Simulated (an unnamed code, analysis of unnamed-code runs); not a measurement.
# An added hole started on O in CrAsO4 (Pnma)

Aim: the energy barrier that a trapped hole meets when it moves from one O atom to another one nearby in CrAsO4 (Pnma). The model is a cell of 48 host atoms.

Main program and level: unnamed code; plane-wave PAW DFT, PBEsol+U; relaxation of all atoms of a supercell at fixed charge in a uniform background; PAW set soft_1.

## Step 1: Set-up

The cell holds 48 atoms: 8 Cr, 8 As and 32 O. Its edges and angles: a = 7.880 Å, b = 10.197 Å, c = 10.987 Å, α = 43.5°, β = 62.9°, γ = 73.6°. It derives from CrAsO4 (space group Pnma). Nearest the centre at fractional (0.680, 0.439, 0.434): O48 at 1.31 Å, O28 at 1.31 Å, Cr6 at 1.47 Å, As16 at 2.04 Å, O34 at 2.36 Å, O40 at 2.66 Å, O26 at 2.68 Å, O37 at 2.70 Å.

Hubbard terms: Cr d 4.0 eV, O p 5.0 eV. They were chosen, not fitted, to curb self-interaction in the shells named, the trial site's among them. The two sites are O28 and O48. The cell's shortest repeat is 7.9 Å. The host's moments were started antiferromagnetic in the unit cell, high spin.

## Step 2: The cell without the carrier

The neutral cell is relaxed first, from small random displacements, so that bond lengths and moments with the carrier can be set beside those of a relaxed cell without it.

Contents of neutral.relax/input.yaml:

```yaml
crystal:
  lattice:
    - [7.0e-08, 6.27739175, 4.76251965]
    - [9.01674211, 1.0e-07, 4.76251965]
    - [9.01674217, 6.27739185, 0.0]
  atoms:
    - { symbol: Cr, position: [0.25, 0.75, 0.25], spin: 3.0 }
    - { symbol: Cr, position: [0.75, 0.25, 0.75], spin: 3.0 }
    - { symbol: Cr, position: [0.25, 0.25, 0.25], spin: 3.0 }
    - { symbol: Cr, position: [0.75, 0.75, 0.75], spin: 3.0 }
    - { symbol: Cr, position: [0.0, 0.0, 0.0], spin: -3.0 }
    - { symbol: Cr, position: [0.5, 0.5, 0.5], spin: -3.0 }
    - { symbol: Cr, position: [0.0, 0.5, 0.0], spin: -3.0 }
    - { symbol: Cr, position: [0.5, 0.0, 0.5], spin: -3.0 }
    - { symbol: As, position: [0.295737, 0.226924, 0.954263] }
    - { symbol: As, position: [0.795737, 0.726924, 0.454263] }
    - { symbol: As, position: [0.226924, 0.795737, 0.523076] }
    - { symbol: As, position: [0.726924, 0.295737, 0.023076] }
    - { symbol: As, position: [0.204263, 0.273076, 0.545737] }
    - { symbol: As, position: [0.704263, 0.773076, 0.045737] }
    - { symbol: As, position: [0.273076, 0.704263, 0.976924] }
    - { symbol: As, position: [0.773076, 0.204263, 0.476924] }
    - { symbol: O, position: [0.388461, 0.783262, 0.590069] }
    - { symbol: O, position: [0.888461, 0.283262, 0.090069] }
    - { symbol: O, position: [0.283262, 0.388461, 0.738208] }
    - { symbol: O, position: [0.783262, 0.888461, 0.238208] }
    - { symbol: O, position: [0.340069, 0.488208, 0.138461] }
    - { symbol: O, position: [0.840069, 0.988208, 0.638461] }
    - { symbol: O, position: [0.488208, 0.840069, 0.033262] }
    - { symbol: O, position: [0.988208, 0.340069, 0.533262] }
    - { symbol: O, position: [0.111539, 0.716738, 0.909931] }
    - { symbol: O, position: [0.611539, 0.216738, 0.409931] }
    - { symbol: O, position: [0.216738, 0.111539, 0.761792] }
    - { symbol: O, position: [0.716738, 0.611539, 0.261792] }
    - { symbol: O, position: [0.159931, 0.011792, 0.361539] }
    - { symbol: O, position: [0.659931, 0.511792, 0.861539] }
    - { symbol: O, position: [0.011792, 0.659931, 0.466738] }
    - { symbol: O, position: [0.511792, 0.159931, 0.966738] }
    - { symbol: O, position: [0.158212, 0.022352, 0.091788] }
    - { symbol: O, position: [0.658212, 0.522352, 0.591788] }
    - { symbol: O, position: [0.022352, 0.658212, 0.727648] }
    - { symbol: O, position: [0.522352, 0.158212, 0.227648] }
    - { symbol: O, position: [0.341788, 0.477648, 0.408212] }
    - { symbol: O, position: [0.841788, 0.977648, 0.908212] }
    - { symbol: O, position: [0.477648, 0.841788, 0.772352] }
    - { symbol: O, position: [0.977648, 0.341788, 0.272352] }
    - { symbol: O, position: [0.234311, 0.355799, 0.015689] }
    - { symbol: O, position: [0.734311, 0.855799, 0.515689] }
    - { symbol: O, position: [0.355799, 0.734311, 0.394201] }
    - { symbol: O, position: [0.855799, 0.234311, 0.894201] }
    - { symbol: O, position: [0.265689, 0.144201, 0.484311] }
    - { symbol: O, position: [0.765689, 0.644201, 0.984311] }
    - { symbol: O, position: [0.144201, 0.765689, 0.105799] }
    - { symbol: O, position: [0.644201, 0.265689, 0.605799] }
basis:
  ecutwfc: 420
  xc_grid: 2
hamiltonian:
  xc: pbesol
  hubbard:
    sites: [{ species: Cr, l: d, u_eff: 4.0 }, { species: O, l: p, u_eff: 5.0 }]
    projectors: ortho-atomic
  pseudopotentials: { kind: paw, paw: { folder: soft_1 }, xc_functional: pbe }
kpoints:
  mp_grid: { grid: [1, 1, 1] }
magnetization:
  spin_polarized: true
  initial_magnetization: 0
  spin_locking: { lock_magnetization: hard }
scf:
  occupations: { method: fermi_dirac, width: 0.01 }
  max_iter: 120
  lower_state_search: "off"
output:
  forces: true
relax:
  f_tol: 0.02
  max_steps: 70
  random_displacement: { amplitude: 0.04, seed: 2088 }
checkpoint:
  write: "../neutral.relax.run"
  compress: false
  write_wavefunctions: true
  write_every: 100000
```

The run is started by

```
$ dft run input.yaml --threads 4 --pin off --max-ram 9420MiB --backend cpu --events-out ev --progress --plain --runs-dir out
```

Numbers of over 12 decimals in the logs are rounded to 6 here.

Log:

```text
[... repeated set-up lines and file paths are left out, and long positions are rounded to six places ...]
Engine: dft, aarch64-unknown-linux-gnu
Pseudopotentials: kind: paw
Pseudopotential: Cr, paw, valence charge 14, recommended cutoff 420 eV (normal), soft_1/Cr.paw
Pseudopotential: As, paw, valence charge 15, recommended cutoff 420 eV (normal), soft_1/As.paw
Pseudopotential: O, paw, valence charge 6, recommended cutoff 420 eV (normal), soft_1/O.paw
Functional definition: PBEsol
  exchange = pbesol_x
  correlation = pbesol_c
Crystal: 48 atoms, lattice volume = 539.133 Å³
Basis set: ecut = 420 eV, 10489 PW (Γ), exchange–correlation on 108×144×150 points (8 copies of the dense FFT grid, shifted against one another)
Bands: 260, of which v1, the nominal top of the filled ones, is band 212 counted from 1 (211 counted from 0)
Symmetry: 1 space group operations
k-points: 1
Non-local potential: Cr, projectors of the file, l = 0: 3, l = 1: 2, l = 2: 3, l = 3: 1
Non-local potential: As, projectors of the file, l = 0: 2, l = 1: 2, l = 2: 3, l = 3: 1
Non-local potential: O, projectors of the file, l = 0: 2, l = 1: 2, l = 2: 1
PAW form: soft (Blöchl's): semilocal exchange-correlation on the pseudo side does not see the compensation charge
PAW frozen core: Cr, regenerated for the run's functional, and the local potential with it (the file was generated under x = pbe(κ = 0.804, μ = 0.219515), c = pbe(β = 0.066725))
PAW frozen core: As, regenerated for the run's functional, and the local potential with it (the file was generated under x = pbe(κ = 0.804, μ = 0.219515), c = pbe(β = 0.066725))
[...]
[... 1 atom left out ...]
  atom  28  O      0.00074759     0.00076056     0.00015538
  [... 5 atoms left out ...]
  atom  34  O     -0.00102834    -0.00022275     0.00134409
  [... 2 atoms left out ...]
  atom  37  O      0.00154504    -0.00042254    -0.00120662
  [... 2 atoms left out ...]
  atom  40  O     -0.00119663    -0.00070365    -0.00158249
  [... 7 atoms left out ...]
  atom  48  O      0.00078029    -0.00028105     0.00055070
  max |Σ_I F_I| component: 2.30e-5 eV/Å
--- Band table (eV) ---
  k-point 0 ↑: bands = ["-65.7146", "-65.7142", "-65.7136", "-65.7128", [... 252 left out ...] "15.8963", "15.9902", "16.2761", "16.2763"]
  k-point 0 ↓: bands = ["-65.7145", "-65.7142", "-65.7136", "-65.7128", [... 252 left out ...] "15.8963", "15.9902", "16.2761", "16.2763"]
Occupation matrices written to <dir>
--- Relaxed structure (5 steps of the walk, 5 accepted, 0 SCFs on fresh bases) ---
  F+E_penalty+E_count = -83156.53673689 eV   max|allowed force component| = 2.664e-3 eV/Å
  atoms:
    - { symbol: Cr, position: [0.249028, 0.749210, 0.250707] }
    - { symbol: Cr, position: [0.749029, 0.249220, 0.750704] }
    [... 3 atoms left out ...]
    - { symbol: Cr, position: [0.499023, 0.499213, 0.500704] }
    [... 9 atoms left out ...]
    - { symbol: As, position: [0.772786, 0.205765, 0.476939] }
    [... 7 atoms left out ...]
    - { symbol: O, position: [0.989054, 0.332752, 0.541071] }
    [... 1 atom left out ...]
    - { symbol: O, position: [0.612800, 0.208745, 0.417315] }
    [... 1 atom left out ...]
    - { symbol: O, position: [0.708658, 0.613138, 0.260689] }
    [... 5 atoms left out ...]
    - { symbol: O, position: [0.661687, 0.524002, 0.588052] }
    [... 2 atoms left out ...]
    - { symbol: O, position: [0.336397, 0.474408, 0.413348] }
    [... 2 atoms left out ...]
    - { symbol: O, position: [0.974133, 0.336458, 0.275605] }
    [... 7 atoms left out ...]
    - { symbol: O, position: [0.650187, 0.270206, 0.599546] }
[key lines of the parts left out:]
SCF converged after 7 iterations
Magnetization: 0.0000 μB (212.0000 up, 212.0000 down)
Free energy (F): -83156.536737 eV
Fermi energy:    7.731970 (↑ 7.731967, ↓ 7.731973) eV
```

The job ended after 48 s (4 threads of Arm Neoverse V1, shared host; peak memory 1.3 GiB; 3 min of CPU time).

The largest displacement from an ideal site is 0.061 Å.

## Step 3: The hole on the first site

The nearest neighbour or neighbours of the site start displaced and the site's starting moment is changed by the carrier's spin, since a carrier doesn't trap itself in the undistorted lattice.

Contents of A.relax/input.yaml:

```yaml
crystal:
  lattice:
    - [7.0e-08, 6.27739175, 4.76251965]
    - [9.01674211, 1.0e-07, 4.76251965]
    - [9.01674217, 6.27739185, 0.0]
  atoms:
    - { symbol: Cr, position: [0.249028, 0.74921, 0.250707], spin: 3.0 }
    - { symbol: Cr, position: [0.749029, 0.24922, 0.750704], spin: 3.0 }
    - { symbol: Cr, position: [0.248918, 0.249113, 0.250813], spin: 3.0 }
    - { symbol: Cr, position: [0.748924, 0.749113, 0.750809], spin: 3.0 }
    - { symbol: Cr, position: [-0.000979, -0.000787, 0.000706], spin: -3.0 }
    - { symbol: Cr, position: [0.476771, 0.487659, 0.525345], spin: -3.0 }
    - { symbol: Cr, position: [-0.001081, 0.499109, 0.000809], spin: -3.0 }
    - { symbol: Cr, position: [0.498937, -0.000887, 0.50079], spin: -3.0 }
    - { symbol: As, position: [0.292381, 0.225337, 0.957362] }
    - { symbol: As, position: [0.792376, 0.725344, 0.45736] }
    - { symbol: As, position: [0.225058, 0.792464, 0.524665] }
    - { symbol: As, position: [0.725061, 0.292462, 0.024665] }
    - { symbol: As, position: [0.205678, 0.273066, 0.544063] }
    - { symbol: As, position: [0.704493, 0.792316, 0.018165] }
    - { symbol: As, position: [0.272798, 0.705775, 0.976923] }
    - { symbol: As, position: [0.772786, 0.205765, 0.476939] }
    - { symbol: O, position: [0.385003, 0.789489, 0.584327] }
    - { symbol: O, position: [0.884983, 0.289482, 0.08435] }
    - { symbol: O, position: [0.289396, 0.38533, 0.740731] }
    - { symbol: O, position: [0.78939, 0.885335, 0.24073] }
    - { symbol: O, position: [0.332419, 0.48914, 0.136908] }
    - { symbol: O, position: [0.832404, 0.989135, 0.636933] }
    - { symbol: O, position: [0.489049, 0.832748, 0.041081] }
    - { symbol: O, position: [0.989054, 0.332752, 0.541071] }
    - { symbol: O, position: [0.112811, 0.70875, 0.917303] }
    - { symbol: O, position: [0.6128, 0.208745, 0.417315] }
    - { symbol: O, position: [0.208649, 0.113129, 0.760694] }
    - { symbol: O, position: [0.708658, 0.613138, 0.260689], spin: 1.0 }
    - { symbol: O, position: [0.165368, 0.009089, 0.364752] }
    - { symbol: O, position: [0.665394, 0.509093, 0.864725] }
    - { symbol: O, position: [0.009008, 0.665732, 0.460334] }
    - { symbol: O, position: [0.509011, 0.165719, 0.960349] }
    - { symbol: O, position: [0.161675, 0.024001, 0.08807] }
    - { symbol: O, position: [0.661687, 0.524002, 0.588052] }
    - { symbol: O, position: [0.02372, 0.661746, 0.726018] }
    - { symbol: O, position: [0.523718, 0.161743, 0.226011] }
    - { symbol: O, position: [0.336397, 0.474408, 0.413348] }
    - { symbol: O, position: [0.836384, 0.974417, 0.913358] }
    - { symbol: O, position: [0.474139, 0.836465, 0.775591] }
    - { symbol: O, position: [0.974133, 0.336458, 0.275605] }
    - { symbol: O, position: [0.22792, 0.347938, 0.021811] }
    - { symbol: O, position: [0.727931, 0.847944, 0.521807] }
    - { symbol: O, position: [0.347821, 0.728195, 0.401909] }
    - { symbol: O, position: [0.847829, 0.228198, 0.901905] }
    - { symbol: O, position: [0.269957, 0.150319, 0.47978] }
    - { symbol: O, position: [0.769949, 0.650323, 0.979783] }
    - { symbol: O, position: [0.150194, 0.770206, 0.099538] }
    - { symbol: O, position: [0.650187, 0.270206, 0.599546] }
total_charge: 1
basis:
  ecutwfc: 420
  xc_grid: 2
hamiltonian:
  xc: pbesol
  hubbard:
    sites: [{ species: Cr, l: d, u_eff: 4.0 }, { species: O, l: p, u_eff: 5.0 }]
    projectors: ortho-atomic
  pseudopotentials: { kind: paw, paw: { folder: soft_1 }, xc_functional: pbe }
kpoints:
  mp_grid: { grid: [1, 1, 1] }
magnetization:
  spin_polarized: true
  initial_magnetization: 1
  spin_locking: { lock_magnetization: hard }
scf:
  occupations: { method: fermi_dirac, width: 0.01 }
  max_iter: 120
  lower_state_search: "off"
output:
  forces: true
relax:
  f_tol: 0.015
  max_steps: 70
  escape_saddle: false
checkpoint:
  write: "../A.relax.run"
  compress: false
  write_wavefunctions: true
  write_every: 100000
```

Log:

```text
[...]
Crystal: 48 atoms, lattice volume = 539.133 Å³
Basis set: ecut = 420 eV, 10489 PW (Γ), exchange–correlation on 108×144×150 points (8 copies of the dense FFT grid, shifted against one another)
Bands: 260, of which v1, the nominal top of the filled ones, is band 212 counted from 1 (211 counted from 0)
Symmetry: 1 space group operations
[...]
k-points: 1
[...]
Starting moments: Σ|m| = 25 μB on 9 of 48 sites
[...]
SCF iter   1: F=—  HF=-83140.772385 eV  |F-HF|=—  |Δ(HF+E_count)|=         —  Δρ=5.48e-2 (↑5.22e-2 ↓5.48e-2)  dr2=4.78e1  dr2_m=2.69e0  M=1.000 μB ∫|m|=29.372 μB  β_m=0.30  ethr=3.10e-3  ⟨swp⟩=6.0  Hψ=1776  notcnv=0  defer=48
[...]
SCF iter  14: F=-83162.197131 eV  HF=-83162.197130 eV  |F-HF|=8.95e-7  |Δ(HF+E_count)|=   4.12e-5  Δρ=2.85e-5 (↑1.12e-5 ↓2.85e-5)  dr2=3.99e-6  dr2_m=8.97e-7  M=1.000 μB ∫|m|=26.553 μB  ethr=1.33e-9  ⟨swp⟩=5.0  Hψ=1536  notcnv=0
SCF 1 converged in 14 iterations: F = -83162.197131 eV  dr2 = 3.99e-6
[...]
relax step   1: F+E_penalty+E_count = -83162.19713098 eV  Δ(F+E_penalty+E_count) = +0.000e0 eV  max|allowed force component| = 4.219e0 eV/Å  Δτ_max = 0.0000 Å  (14 SCF iters, dr2 threshold 5.63e-6 eV, accepted)
[...]
relax step   2: F+E_penalty+E_count = -83162.67698860 eV  Δ(F+E_penalty+E_count) = -4.799e-1 eV  max|allowed force component| = 1.987e0 eV/Å  Δτ_max = 0.0858 Å  (10 SCF iters, dr2 threshold 1.00e-4 eV, accepted)
relax step   3: F+E_penalty+E_count = -83162.75582983 eV  Δ(F+E_penalty+E_count) = -7.884e-2 eV  max|allowed force component| = 6.498e-1 eV/Å  Δτ_max = 0.2000 Å  (8 SCF iters, dr2 threshold 1.00e-4 eV, accepted)
relax step   4: F+E_penalty+E_count = -83162.88931456 eV  Δ(F+E_penalty+E_count) = -1.335e-1 eV  max|allowed force component| = 1.514e-1 eV/Å  Δτ_max = 0.0826 Å  (6 SCF iters, dr2 threshold 4.52e-5 eV, accepted)
relax step   5: F+E_penalty+E_count = -83162.90101729 eV  Δ(F+E_penalty+E_count) = -1.170e-2 eV  max|allowed force component| = 1.545e-1 eV/Å  Δτ_max = 0.0178 Å  (7 SCF iters, dr2 threshold 1.43e-6 eV, accepted)
relax step   6: F+E_penalty+E_count = -83162.91312726 eV  Δ(F+E_penalty+E_count) = -1.211e-2 eV  max|allowed force component| = 1.037e-1 eV/Å  Δτ_max = 0.0323 Å  (9 SCF iters, dr2 threshold 1.49e-6 eV, accepted)
relax step   7: F+E_penalty+E_count = -83162.92676802 eV  Δ(F+E_penalty+E_count) = -1.364e-2 eV  max|allowed force component| = 1.059e-1 eV/Å  Δτ_max = 0.0611 Å  (8 SCF iters, dr2 threshold 4.84e-6 eV, accepted)
relax step   8: F+E_penalty+E_count = -83162.93437540 eV  Δ(F+E_penalty+E_count) = -7.607e-3 eV  max|allowed force component| = 1.603e-1 eV/Å  Δτ_max = 0.0558 Å  (8 SCF iters, dr2 threshold 5.06e-6 eV, accepted)
relax step   9: F+E_penalty+E_count = -83162.93466560 eV  Δ(F+E_penalty+E_count) = -2.902e-4 eV  max|allowed force component| = 2.378e-1 eV/Å  Δτ_max = 0.0333 Å  (6 SCF iters, dr2 threshold 2.57e-5 eV, accepted)
relax step  10: F+E_penalty+E_count = -83162.93925378 eV  Δ(F+E_penalty+E_count) = -4.588e-3 eV  max|allowed force component| = 6.138e-2 eV/Å  Δτ_max = 0.0183 Å  (5 SCF iters, dr2 threshold 5.65e-5 eV, accepted)
relax step  11: F+E_penalty+E_count = -83162.93116338 eV  Δ(F+E_penalty+E_count) = +8.090e-3 eV  max|allowed force component| = 2.965e-1 eV/Å  Δτ_max = 0.0207 Å  (9 SCF iters, dr2 threshold 2.51e-7 eV, rejected (line search))
relax step  12: F+E_penalty+E_count = -83162.93964631 eV  Δ(F+E_penalty+E_count) = -3.925e-4 eV  max|allowed force component| = 5.057e-2 eV/Å  Δτ_max = 0.0068 Å  (9 SCF iters, accepted)
SCF iter   1: F=—  HF=-83162.938857 eV  |F-HF|=—  |Δ(HF+E_count)|=         —  Δρ=3.78e-4 (↑3.78e-4 ↓3.64e-4)  dr2=7.20e-4  dr2_m=2.02e-4  M=1.000 μB ∫|m|=26.571 μB  β_m=0.30  ethr=1.97e-6  ⟨swp⟩=4.0  Hψ=1140  notcnv=0  defer=80
[...]
SCF iter   6: F=-83162.940064 eV  HF=-83162.940064 eV  |F-HF|=2.83e-8  |Δ(HF+E_count)|=   1.13e-7  Δρ=2.57e-6 (↑2.25e-6 ↓2.57e-6)  dr2=9.60e-8  dr2_m=4.34e-9  M=1.000 μB ∫|m|=26.571 μB  ethr=2.36e-11  ⟨swp⟩=3.0  Hψ=1633  notcnv=0
SCF 13 converged in 6 iterations: F = -83162.940064 eV  dr2 = 9.60e-8
relax step  13: F+E_penalty+E_count = -83162.94006364 eV  Δ(F+E_penalty+E_count) = -4.173e-4 eV  max|allowed force component| = 8.131e-3 eV/Å  Δτ_max = 0.0039 Å  (6 SCF iters, accepted)
NSCF: frozen V_eff on 1 k-points
[...]
SCF converged after 6 iterations
[...]
Magnetization: 1.0000 μB (212.0000 up, 211.0000 down)
Absolute magnetization: 26.6464 μB (∫|ρ↑−ρ↓|, with the PAW one-centre terms)
[...]
Per-site moments (μB) at R_I (Å): [(2.445676, 0.795876), (2.429636, 0.791689), (2.435353, 0.793127), [... 45 left out ...]
Free energy (F): -83162.940064 eV
[...]
Internal energy: -83162.940064 eV  (E = F + TS)
E sigma→0 (E₀):  -83162.940064 eV
Fermi energy:    7.275619 (↑ 7.730809, ↓ 7.275602) eV
[...]
--- Forces (eV/Å), atoms counted from 1 ---
  atom   1  Cr     0.00015184    -0.00240338     0.00334487
  atom   2  Cr     0.00202715    -0.00067005    -0.00309552
  [... 3 atoms left out ...]
  atom   6  Cr     0.00135099     0.00073681     0.00039152
  [... 9 atoms left out ...]
  atom  16  As     0.00238912    -0.00140130     0.00255702
  [... 7 atoms left out ...]
  atom  24  O     -0.00204194    -0.00096415    -0.00134503
  [... 1 atom left out ...]
  atom  26  O     -0.00257150     0.00072563    -0.00280301
  [... 1 atom left out ...]
  atom  28  O     -0.00249504    -0.00467857     0.00405379
  [... 5 atoms left out ...]
  atom  34  O     -0.00130400     0.00126273     0.00267134
  [... 2 atoms left out ...]
  atom  37  O     -0.00165376     0.00198712    -0.00301946
  [... 2 atoms left out ...]
  atom  40  O     -0.00236782     0.00142831     0.00106999
  [... 7 atoms left out ...]
  atom  48  O      0.00130516    -0.00010712    -0.00081624
  max |Σ_I F_I| component: 2.99e-4 eV/Å
--- Band table (eV) ---
[...]
Occupation matrices written to <dir>
--- Relaxed structure (13 steps of the walk, 12 accepted, 0 SCFs on fresh bases) ---
  F+E_penalty+E_count = -83162.94006364 eV   max|allowed force component| = 8.131e-3 eV/Å
  atoms:
    - { symbol: Cr, position: [0.258846, 0.758935, 0.239561] }
    - { symbol: Cr, position: [0.760333, 0.266549, 0.737191] }
    [... 3 atoms left out ...]
    - { symbol: Cr, position: [0.505673, 0.513411, 0.488329] }
    [... 9 atoms left out ...]
    - { symbol: As, position: [0.765047, 0.189296, 0.495715] }
    [... 7 atoms left out ...]
    - { symbol: O, position: [1.000845, 0.347918, 0.529851] }
    [... 1 atom left out ...]
    - { symbol: O, position: [0.605466, 0.189099, 0.438868] }
    [... 1 atom left out ...]
    - { symbol: O, position: [0.712285, 0.645533, 0.232088] }
    [... 5 atoms left out ...]
    - { symbol: O, position: [0.671386, 0.535312, 0.574197] }
    [... 2 atoms left out ...]
    - { symbol: O, position: [0.351589, 0.484595, 0.399691] }
    [... 2 atoms left out ...]
    - { symbol: O, position: [0.965318, 0.315424, 0.294990] }
    [... 7 atoms left out ...]
    - { symbol: O, position: [0.658709, 0.285043, 0.587643] }
```

The job ended after 2 min (4 threads; peak memory 1.3 GiB).

[end of part 1 of 2]

[Logs are printed without paths, hosts, clocks, repeated set-up lines and the standing remarks that a program may print on its own settings, such as how far it seeks lower states.]

[Hosts, paths, dates, database ids (printed as entryN), source tags and the programs' standing remarks are cut or masked in the printed files.]
